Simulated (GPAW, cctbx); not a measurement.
# Ca3RuS4: deformation density and structure factors from DFT

Aim: compute the bonding part of the density of Ca3RuS4, find which reflections carry it, and see how it biases an ordinary refinement.

The cell comes from substitution in a known structure type and wasn't matched to any measured phase. All numbers below are calculated.

## Step 1: Relax the structure

The density hangs on the geometry, so cell and atoms are relaxed first, with the symmetry held. The cutoff is set higher than for the density because stress converges slowly with plane waves.

Settings: GPAW 26.7.0, PBE, 570 eV, 4×3×2 k-points (along the axes of the calculation cell), Fermi–Dirac width 0.05 eV, BFGS to 0.03 eV/Å.

```text
cell
1.0
     3.945000000    0.000000000    0.000000000
     0.000000000    5.599000000    0.000000000
     0.000000000    0.000000000    8.120000000
Ru Ca S
1 3 4
Direct
0.000000000 0.500000000 0.000000000
0.500000000 0.000000000 0.748800000
0.000000000 0.500000000 0.500000000
0.500000000 0.000000000 0.251200000
0.500000000 0.500000000 0.261700000
0.000000000 0.000000000 0.000000000
0.500000000 0.500000000 0.738300000
0.000000000 0.000000000 0.500000000
```

```console
$ OMP_NUM_THREADS=1 mpirun -n 4 gpaw python run.py > gpaw.log
```

```text
BFGS:    0      -42.144051        2.025243
BFGS:    1      -42.281057        1.929918
BFGS:    2      -42.901483        1.390690
BFGS:    3      -43.340452        0.791185
...
BFGS:   13      -43.607069        0.088663
BFGS:   14      -43.608543        0.048919
BFGS:   15      -43.609078        0.028073
cell  3.8865 5.5864 7.6158  90.00 90.00 90.00
volume 165.351 A^3, largest force 0.025 eV/A, largest stress 0.22 GPa
```

After 15 steps the volume has changed by -7.8 % and the energy by -1.465 eV; the largest stress left is 0.22 GPa. It took 3.4 min on 4 cores of Intel(R) Xeon(R) CPU @ 2.60GHz (Ice Lake) (shared host), peak memory 1.4 GiB.

Relaxed structure: Pmmm (no. 47), a = 3.8865 Å, b = 5.5864 Å, c = 7.6158 Å, α = 90.00°, β = 90.00°, γ = 90.00°.

```csv
atom,mult.,x,y,z
Ru1,1,0,1/2,0
Ca1,2,1/2,0,0.7605
Ca2,1,0,1/2,1/2
S1,2,1/2,1/2,0.2051
S2,1,0,0,0
S3,1,0,0,1/2
```

## Step 2: The all-electron density

X-rays see the whole electron density, so the PAW density is rebuilt with its core regions. Subtracting spherical free atoms from the same code cancels the cores and leaves the deformation density Δρ, the part due to bonding.

Settings: PBE, 450 eV, 5×4×3 k-points (along the axes of the calculation cell), Fermi–Dirac width 0.05 eV; primitive cell of 8 atoms.

```console
$ OMP_NUM_THREADS=1 mpirun -n 4 gpaw python run.py > gpaw.log
```

```text
|iter:   1|       0s |  -44.152124 | +0.36 |       |
|iter:   2|       1s |  -44.365102 | -0.82 | -1.17 |
|iter:   3|       2s |  -50.263804 | -0.16 | -1.22 |
...
|iter:  14|      13s |  -43.514471c| -6.74 | -5.46c|
|iter:  15|      14s |  -43.514471c| -7.13 | -5.72c|
|iter:  16|      14s |  -43.514471c| -7.52c| -6.12c|
```

```text
grid (40, 56, 80)  electrons 168.000  moved by bonding 1.976 e
deformation density beyond 0.5 A of the nuclei: max 0.486, min -1.027 e/A^3
atom        x       y       z   Voronoi charge  moment
Ru1    0.0000  0.5000  0.0000      0.183       0.00
Ca2    0.5000  0.0000  0.7605      0.198       0.00
Ca3    0.0000  0.5000  0.5000      0.323       0.00
Ca4    0.5000  0.0000  0.2395      0.198       0.00
S 5    0.5000  0.5000  0.2050     -0.199       0.00
S 6    0.0000  0.0000  0.0000     -0.232       0.00
S 7    0.5000  0.5000  0.7950     -0.199       0.00
S 8    0.0000  0.0000  0.5000     -0.272       0.00
mean inner potential of superposed free atoms 16.823 V
total magnetic moment 0.000 muB
```

Deformation density in a plane through the shortest contact of the Ru atom at the origin, in 0.01 e/Å³ (clipped at ±99); x from -1.6 to 4.1 Å, y from 2.4 down to -2.4 Å:

```text
  8   4   .   .  -8  -2   1  -1  -1   2   5   6   2  -1  -2   0
  4  -1  -8   .  -2   0   0  -2  -3  -2   0   0  -1  -2  -2  -2
  0  -1   0   7   8   4   1  -1  -2  -2  -1   0   0  -1  -2  -2
 -1   0   3   5   1   1   1   0   0   0   1   3   3   2   0  -2
  0   1   1  -8 -41  -5   3   2   2   1  -2   1   5   5   2  -1
  4   3  -2  15   .  32 -11  -3   6   3  -7   .   1   4   2   0
  9   2 -33 -96   .   . -65  -8   8   4   .   .  -7  -1   1  -1
  6   2 -11  14   .  -8   4   0   5  -1  -8   .  -3   0   0  -2
  2   2   2   4 -31 -24   0   1   0  -1   0   7   8   4   1  -1
  0   0   1   1   0   3   4   1  -1   0   3   5   2   2   1   0
 -2  -1   0   2   6   9   3  -1   0   1   1  -8 -36  -5   3   2
 -3  -2   0   1  -1  -1  -6  -5   3   3  -1  12   .  28  -6  -2
 -1  -2   0   0  -6   .   .  -1   9   2 -32 -84   .   . -66  -8
```

Atoms in or within 0.15 Å of the plane: Ru (3.0, -2.4), Ru (0.0, 0.0), S (2.5, 0.0), S (-0.5, 2.4), S (0.5, -2.4) Å. Dots mark points within about 0.45 Å of a nucleus; large values next to them are atomic features.

S gains most (-0.23 e) and Ca loses most (+0.24 e), in averages over each element's sites, as electronegativity suggests. Such charges fall far short of formal ones, since overlapping free atoms already put density on their neighbours. Along the shortest contact from the Ru atom at the map's origin, Ru–S at 2.49 Å, Δρ is +0.04 e/Å³ at the midpoint and highest, +0.09, 1.50 Å from Ru (points within 0.5 Å of a nucleus left out): little piles up between the atoms. At the midpoints of other shortest contacts it is +0.05 (Ca–S, 2.67 Å) and -0.01 (S–S, 3.12 Å) e/Å³. Point values carry grid noise of about 0.01 e/Å³. The run needed 16 iterations, 23 s.

## Step 3: From the density to structure factors

The Fourier components of Δρ, added to those of the free atoms, give the static X-ray structure factors; the Mott–Bethe relation turns them into the Fourier components V of the potential that fast electrons feel.

```text
static structure factors of the conventional cell: F in electrons, V (Mott-Bethe) in volts
   h  k  l      d  |F| table  |F| free   |F| DFT   change   |V| free  |V| DFT  change %
   0  0  1  7.6158    34.770    34.726    34.797    0.072     1.334    1.218     -8.6
   0  1  0  5.5864    23.615    23.552    23.225   -0.326     0.388    0.670     72.8
   0  1  1  4.5045    28.696    28.624    28.652    0.028     0.932    0.917     -1.7
   1  0  0  3.8865    22.808    22.742    22.644   -0.099     0.527    0.568      7.8
   0  0  2  3.8079    27.119    27.056    26.959   -0.097     0.909    0.948      4.3
   1  0  1  3.4618    13.185    13.111    12.884   -0.228     0.221    0.146    -34.2
   1  1  0  3.1904    34.665    34.604    34.061   -0.542     1.522    1.676     10.1
   0  1  2  3.1465    38.172    38.109    37.602   -0.507     1.788    1.927      7.8
   1  1  1  2.9426    16.992    16.923    16.837   -0.086     0.191    0.212     10.8
   0  2  0  2.7932   127.732   127.762   128.512    0.750     8.702    8.540     -1.9
   1  0  2  2.7200   122.645   122.668   123.377    0.710     8.206    8.060     -1.8
   0  2  1  2.6224    29.310    29.265    29.183   -0.082     1.199    1.215      1.3
   0  0  3  2.5386     1.561     1.644     2.002    0.358     1.108    1.044     -5.8
   1  1  2  2.4455    17.486    17.429    17.270   -0.159     0.323    0.349      8.1
```

The largest X-ray change is +0.75 e on 020, 0.6 % of |F|. For electrons V goes as (Z − F)/g², so a change of F counts against Z − F, which is small at low angle and wherever the atoms' terms cancel: |V| of 010 moves by +72.8 % (0.39 to 0.67 V) against -1.4 % in |F|. The last three rows still change by up to 0.36 e; the table stops while the angles are still low. The tabulated Hartree–Fock atoms differ from the free DFT atoms by up to 0.08 e, so the choice of reference atom matters too.

## Step 4: Which functional?

The same geometry is run with other functionals, to see whether the bonding signal is larger than the spread between approximations. Free atoms are LDA for LDA and PBE otherwise; meta-GGAs and hybrids keep PBE cores. Any other changed setting is in the row's label.

| run | ΔF 020 (e) | ΔF 102 (e) | ΔF 110 (e) | q(S) (e) | moved (e) | time |
| --- | --- | --- | --- | --- | --- | --- |
| PBE | +0.750 | +0.710 | -0.542 | -0.226 | 1.976 | 23 s |
| LDA | +0.683 | +0.644 | -0.487 | -0.207 | 1.878 | 24 s |
| r2SCAN | +0.795 | +0.722 | -0.634 | -0.266 | 2.240 | 45 s |

At the base's settings ΔF(020) spans +0.683 to +0.795 e, a spread of 15 % of the PBE value; over the three listed reflections the spread is at most 27 %, so the sign holds and the size hangs on the functional. Times are from shared hosts.

## Step 5: What a spherical-atom refinement makes of it

Routine crystallography fits spherical atoms. To see the bias, intensities are simulated from tabulated atoms plus the DFT change ΔF, so that bonding alone can misfit (10810 reflections of the full sphere, merged to the counts below, to 0.4 Å, 0.5 % proportional noise plus counting noise, assumed isotropic U as listed, Δρ smeared by the mean U) and refined with cctbx over different ranges.

| range | data | R1 | GooF | U Ru1 (true 0.0049) | U Ca1 (true 0.0065) | U Ca2 (true 0.0065) | U S1 (true 0.0069) | largest shift (Å) | Δρ max, min (e/Å³) |
| --- | --- | --- | --- | --- | --- | --- | --- | --- | --- |
| all data | 1589 | 0.0076 | 1.08 | 0.0049 | 0.0065 | 0.0065 | 0.0069 | 0.0001 | 0.51, -0.74 |
| low resolution, d > 0.84 | 203 | 0.0061 | 1.48 | 0.0048 | 0.0065 | 0.0065 | 0.0068 | 0.0005 | 0.16, -0.29 |
| high order, d < 0.75 | 1313 | 0.0083 | 0.99 | 0.0049 | 0.0065 | 0.0065 | 0.0069 | 0.0001 | 0.37, -0.46 |
| occupancies free, d > 0.7 | 336 | 0.0060 | 1.37 | 0.0048 | 0.0067 | 0.0066 | 0.0068 | 0.0005 | 0.28, -0.46 |

With all data GooF is 1.08, diluted by the many high-angle data; the misfit shows at low resolution; the top residual peak lies 0.58 Å from Ru and 2.07 Å from S. No U is off by more than 3 s.u. at low resolution. With Ru1 held at 1 and the scale free, the other occupancies refine to Ca1 1.004(0.002), Ca2 1.001(0.002), S1 1.000(0.002) and S2 1.002(0.003), within three s.u. of full.

## Step 6: Answer

Bonding moves 1.98 e in the primitive cell of Ca3RuS4 and changes the structure factors of the conventional cell in the table above by at most 0.75 e (020, 0.6 %), and among reflections above 2 % of the strongest by up to 1.7 % (101). The shortest bond, Ru–S, has Δρ = +0.04 e/Å³ at its midpoint. At the base's settings ΔF(020) spans +0.683 to +0.795 e, a spread of 15 % of the PBE value; over the three listed reflections the spread is at most 27 %, so the sign holds and the size hangs on the functional. With all data GooF is 1.08, diluted by the many high-angle data. Limits: static density, frozen cores, no spin–orbit coupling.

[Outputs are excerpts: Python notices, other lines and further rows are left out; steps that failed or that the build refused (PBEsol, TPSS) are not shown.]

[Logs are printed without paths, hosts, clocks, repeated set-up lines and the standing remarks that a program may print on its own settings, such as how far it seeks lower states.]
